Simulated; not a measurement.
# LaZnAu in the AlB2 type: electron–phonon coupling and resistivity, part 2 of 2

How good a conductor is LaZnAu in the AlB2 type when only phonons scatter, and how much computing does the answer need?

DFT PBE, scalar-relativistic, plane waves, PAW; PAW set soft_1.

So far, coupling constant λ: step 7 (electron–phonon run: q 3×3×2, k 6×6×6, scattering 8×8×8) 0.65; step 8 (scattering mesh 12×12×16) 0.733. Also log mean phonon energy ħω_log (meV): step 7 6.34; step 8 6.14. The relaxed cell has a = 4.642, c = 3.822 Å (conventional setting).

The structure was built from a prototype and need not be the compound's stable phase.

In doubt: the program doubts the meshes or the phonons of the coupling sums (steps 7, 8), which bears on λ, Tc and transport values.

**9. Electron–phonon run: q 3×3×3, k 6×6×9, scattering 12×12×12**

The next rung changes the q mesh, which sets the reach of the force constants and couplings; the k mesh of the density and its response; the scattering mesh, which samples the Fermi surface.

Contents of input.yaml:

```yaml
crystal:
  lattice:
    - [4.6415380466, 0.0, 0.0]
    - [-2.3207690233, 4.019689861, 0.0]
    - [0.0, 0.0, 3.8215032797]
  atoms:
    - { symbol: La, position: [0.0, 0.0, 0.0] }
    - { symbol: Zn, position: [0.3333333333, 0.6666666667, 0.5] }
    - { symbol: Au, position: [0.6666666667, 0.3333333333, 0.5] }
kpoints:
  mp_grid: { grid: [6, 6, 9] }
hamiltonian:
  xc: pbe
  pseudopotentials: { kind: paw, paw: { folder: soft_1 } }
scf:
  occupations: { method: methfessel_paxton, width: 0.2 }
output:
  eigenvalues: true
phonons:
  method: dfpt
  qmesh: [3, 3, 3]
  temperatures: { t_max: 1000, t_step: 50 }
  qpath:
    path:
      - [[0.0, 0.0, 0.0], [0.5, 0.0, 0.0], [0.33333333, 0.33333333, 0.0], [0.0, 0.0, 0.0], [0.0, 0.0, 0.5], [0.5, 0.0, 0.5], [0.33333333, 0.33333333, 0.5], [0.0, 0.0, 0.5]]
      - [[0.5, 0.0, 0.5], [0.5, 0.0, 0.0]]
      - [[0.33333333, 0.33333333, 0.5], [0.33333333, 0.33333333, 0.0]]
    npoints: 10
  electrical_resistivity:
    mesh: [12, 12, 12]
    temperatures: [20.0, 50.0, 77.0, 100.0, 150.0, 200.0, 300.0, 400.0, 600.0, 800.0]
  superconductivity: { mesh: [12, 12, 12] }
```

Launch:

```bash
dft run input.yaml --threads 4 --pin off --max-ram 12288MiB --backend cpu --events-out ev --progress --plain --runs-dir out
```

It took 19 min on 4 threads of Arm Neoverse V2, shared host; peak memory 7.6 GiB; 73 min of CPU time.

Numbers from this step:

* zero point energy: 0.05165 eV/cell
* share of imaginary modes in the plain interpolation between solved wavevectors: 0
* highest frequency, solved or plainly interpolated: 177.2 cm⁻¹
* Debye temperature (second moment): 189 K
* resistivity at 300 K: 39.15 μΩ cm, mean of the axes
* coupling constant λ: 0.674
* density of states at the Fermi level: 1.355 states/eV a spin and cell
* log mean phonon energy ħω_log: 7.108 meV
* transport coupling constant λ_tr: 0.6905, 0.6905, 0.6691 (xx, yy, zz)
* Drude plasma energy: 4.82, 4.82, 3.984 eV (xx, yy, zz)
* resistivity times mean free path: 11.98, 11.98, 13.79 × 10⁻¹⁶ Ω m² (xx, yy, zz)
* second-moment phonon energy ħω₂: 9.407 meV

Solved on the 3×3×3 mesh alone; all other wavevectors are interpolated. The phonon branches at the labelled points (cm⁻¹):

```csv
point,branch 1,branch 2,branch 3,branch 4,branch 5,branch 6,branch 7,branch 8,branch 9
Γ,0,0,0,83,87,87,121,158,158
halfway,30,30,65,76,84,88,112,158,164
M,54,58,67,68,83,95,101,157,170
halfway,54,63,67,70,80,94,99,158,170
K,55,66,70,73,74,94,96,159,170
halfway,35,36,72,74,84,86,110,158,166
Γ,0,0,0,83,87,87,121,158,158
halfway,31,31,47,78,84,84,109,158,158
A,58,58,60,72,72,81,94,158,158
halfway,44,60,62,67,78,98,101,161,163
L,18,60,66,78,82,97,101,165,167
halfway,23,53,67,81,84,97,97,156,174
H,28,44,68,86,86,91,97,151,177
halfway,42,56,64,70,79,99,102,158,167
A,58,58,60,72,72,81,94,158,158
jump to L,18,60,66,78,82,97,101,165,167
halfway,46,62,67,74,84,90,102,160,168
M,54,58,67,68,83,95,101,157,170
jump to H,28,44,68,86,86,91,97,151,177
halfway,48,58,69,81,81,87,98,155,174
K,55,66,70,73,74,94,96,159,170
```

Some states were left unconverged by the eigensolver. By its own test the run is not converged in the mesh. λ = 0.674 and 39.1 μΩ cm at 300 K, against 0.65 and 44.0 in the run with q 3×3×2, k 6×6×6, scattering 8×8×8 (+3.7 % and -11.0 %). The run's own test puts 21 % between its two finest meshes on the component of the resistivity at 300 K that moves most, more than that change. By the run's own test λ moves by 11 % between its two finest scattering meshes. A coarser mesh gave an imaginary mode at a wavevector that this mesh lacks.

**10. Cost and result by level**

Times are for 4 threads of Arm Neoverse V2, shared host. The runs compared:

| no. | run | resistivity at 300 K (μΩ cm, mean of the axes) | coupling constant λ | log mean phonon energy ħω_log (meV) | time | memory (GiB) |
| --- | --- | --- | --- | --- | --- | --- |
| 1 | q 3×3×2, k 6×6×6, scattering 8×8×8 | 43.97 | 0.65 | 6.337 | 4.2 min | 2.0 |
| 2 | q 3×3×2, k 6×6×6, scattering 12×12×16 | 43.97 | 0.7333 | 6.136 | 12 min | 6.5 |
| 3 | q 3×3×3, k 6×6×9, scattering 12×12×12 | 39.15 | 0.674 | 7.108 | 19 min | 7.6 |

The Eliashberg function α²F, α²F has structure finer than the step of the table below, so its rows give means over 0.5 meV, whole bins alone (the curve runs from 0.085 to 21.6 meV). Peaks (meV: height): q 3×3×2, k 6×6×6, scattering 8×8×8 4.15: 0.186, 7.36: 0.203, 7.87: 0.310, 9.56: 0.569, 10.58: 0.331, 12.61: 0.295, 19.55: 0.582; q 3×3×2, k 6×6×6, scattering 12×12×16 4.15: 0.197, 7.87: 0.309, 9.56: 0.590, 12.78: 0.302, 19.55: 0.554; q 3×3×3, k 6×6×9, scattering 12×12×12 8.72: 0.301, 9.90: 0.660, 10.75: 0.321, 12.78: 0.310, 19.72: 0.619.

The runs together, line α²F. Eliashberg function α²F, α²F against phonon energy; means over each step:

```
phonon energy (meV)  q 3×3×2, k 6×6×6, scattering 8×8×8  q 3×3×2, k 6×6×6, scattering 12×12×16  q 3×3×3, k 6×6×9, scattering 12×12×12
                0.5                              1.8e-4                                0.00129                                 2.7e-4
                1.0                             0.00201                                 0.0136                                0.00483
                1.5                              0.0160                                 0.0256                                 0.0138
                2.0                              0.0362                                 0.0500                                 0.0231
                2.5                              0.0692                                 0.0838                                 0.0352
                3.0                               0.115                                  0.133                                 0.0701
                3.5                               0.143                                  0.144                                  0.118
                4.0                               0.175                                  0.174                                  0.128
                4.5                               0.135                                  0.139                                  0.153
                5.0                              0.0980                                  0.105                                  0.155
                5.5                              0.0935                                 0.0997                                  0.118
                6.0                               0.105                                  0.110                                  0.120
                6.5                               0.130                                  0.145                                  0.147
                7.0                               0.165                                  0.194                                  0.189
                7.5                               0.159                                  0.201                                  0.191
                8.0                               0.232                                  0.243                                  0.243
                8.5                               0.199                                  0.219                                  0.243
                9.0                               0.203                                  0.244                                  0.232
                9.5                               0.457                                  0.488                                  0.448
               10.0                               0.422                                  0.482                                  0.554
               10.5                               0.269                                  0.291                                  0.274
               11.0                               0.251                                  0.250                                  0.285
               11.5                               0.139                                  0.169                                  0.204
               12.0                               0.150                                  0.175                                  0.215
               12.5                               0.224                                  0.236                                  0.246
               13.0                               0.198                                  0.219                                  0.221
               13.5                              0.0659                                 0.0696                                 0.0603
               14.0                              0.0284                                 0.0293                                 0.0288
               14.5                              0.0116                                 0.0157                                 0.0160
               15.0                             0.00150                                0.00383                                0.00413
               15.5                                   0                                 3.6e-5                                 3.1e-5
               16.0                                   0                                      0                                      0
               16.5                                   0                                      0                                      0
               17.0                                   0                                      0                                      0
               17.5                                   0                                      0                                      0
               18.0                                   0                                      0                                      0
               18.5                             0.00256                                0.00410                                0.00344
               19.0                              0.0665                                 0.0729                                 0.0598
               19.5                               0.395                                  0.394                                  0.400
               20.0                               0.142                                  0.158                                  0.188
               20.5                               0.104                                  0.104                                  0.105
               21.0                              0.0879                                 0.0946                                  0.110
```

**11. Results**

* run: PBE, q 3×3×3, k 6×6×9, scattering 12×12×12
* coupling constant λ: 0.674
* log mean phonon energy ħω_log: 7.11 meV
* states at the Fermi level: 1.35 states/eV/spin/cell
* resistivity at 300 K: 34.6, 34.6, 48.1 μΩ cm (xx, yy, zz)
* Drude plasma energy: 4.82, 4.82, 3.98 eV (xx, yy, zz)
* resistivity times mean free path: 12.0, 12.0, 13.8 × 10⁻¹⁶ Ω m² (xx, yy, zz)
* change between its two finest scattering meshes: λ 11 %, resistivity at 300 K 21 %
* time of that run: 19 min

In words: On the last rung that gave a resistivity at the base settings (q 3×3×3, k 6×6×9, scattering 12×12×12), LaZnAu in the AlB2 type has λ = 0.67 and a phonon-limited resistivity of 39.1 μΩ cm at 300 K. Across the runs of step 10 the resistivity at 300 K runs from 39.1 μΩ cm, mean of the axes (q 3×3×3, k 6×6×9, scattering 12×12×12) to 44.0 μΩ cm, mean of the axes (q 3×3×2, k 6×6×6, scattering 8×8×8), while the wall time spans a factor of 4.5. The coupling is moderate (λ = 0.67), so phonons raise the electrons' mass at the Fermi surface by about 67 %. The coarsest meshes gave an imaginary mode at a wavevector that the finer q mesh does not hold, so the instability is unseen there and not shown to be gone. At 800 K the mean free path from ρℓ/ρ falls to about 1.1 nm in the direction where it is shortest, a few atomic spacings, where real metals begin to saturate below the Boltzmann values. By the run's own test λ moves by 11 % between the two scattering meshes. Values of ρ(T) under 50 K rest on the softest modes, mostly interpolated ones, and are the least sure of the table. The high-temperature form ρ = 2π k_B T λ_tr/(ħ ε₀ ω_p²) gives 35.9 μΩ cm along x at 300 K, against 34.6 from the Boltzmann equation. Conduction is anisotropic: the resistivity differs by a factor of 1.4 between the axes. By their share in the modes' patterns, Au atoms take 39 % of λ. The three lowest branches give 55 % of λ. By the run's own test, which takes the component that moves most, the resistivity at 300 K moves by 21 % between its two finest scattering meshes, so it is not converged. Only scattering by harmonic phonons counts; impurities, grain boundaries and thermal expansion are left out. Spin–orbit coupling, left out here, matters for Au. The phonon runs are not spin-polarised. The structure was built by hand as an ordered model, and its stability against other phases was not tested.

[Logs are printed without paths, hosts, clocks, repeated set-up lines and the standing remarks that a program may print on its own settings, such as how far it seeks lower states.]

[Hosts, paths, dates, database ids (printed as entryN), source tags and the programs' standing remarks are cut or masked in the printed files.]
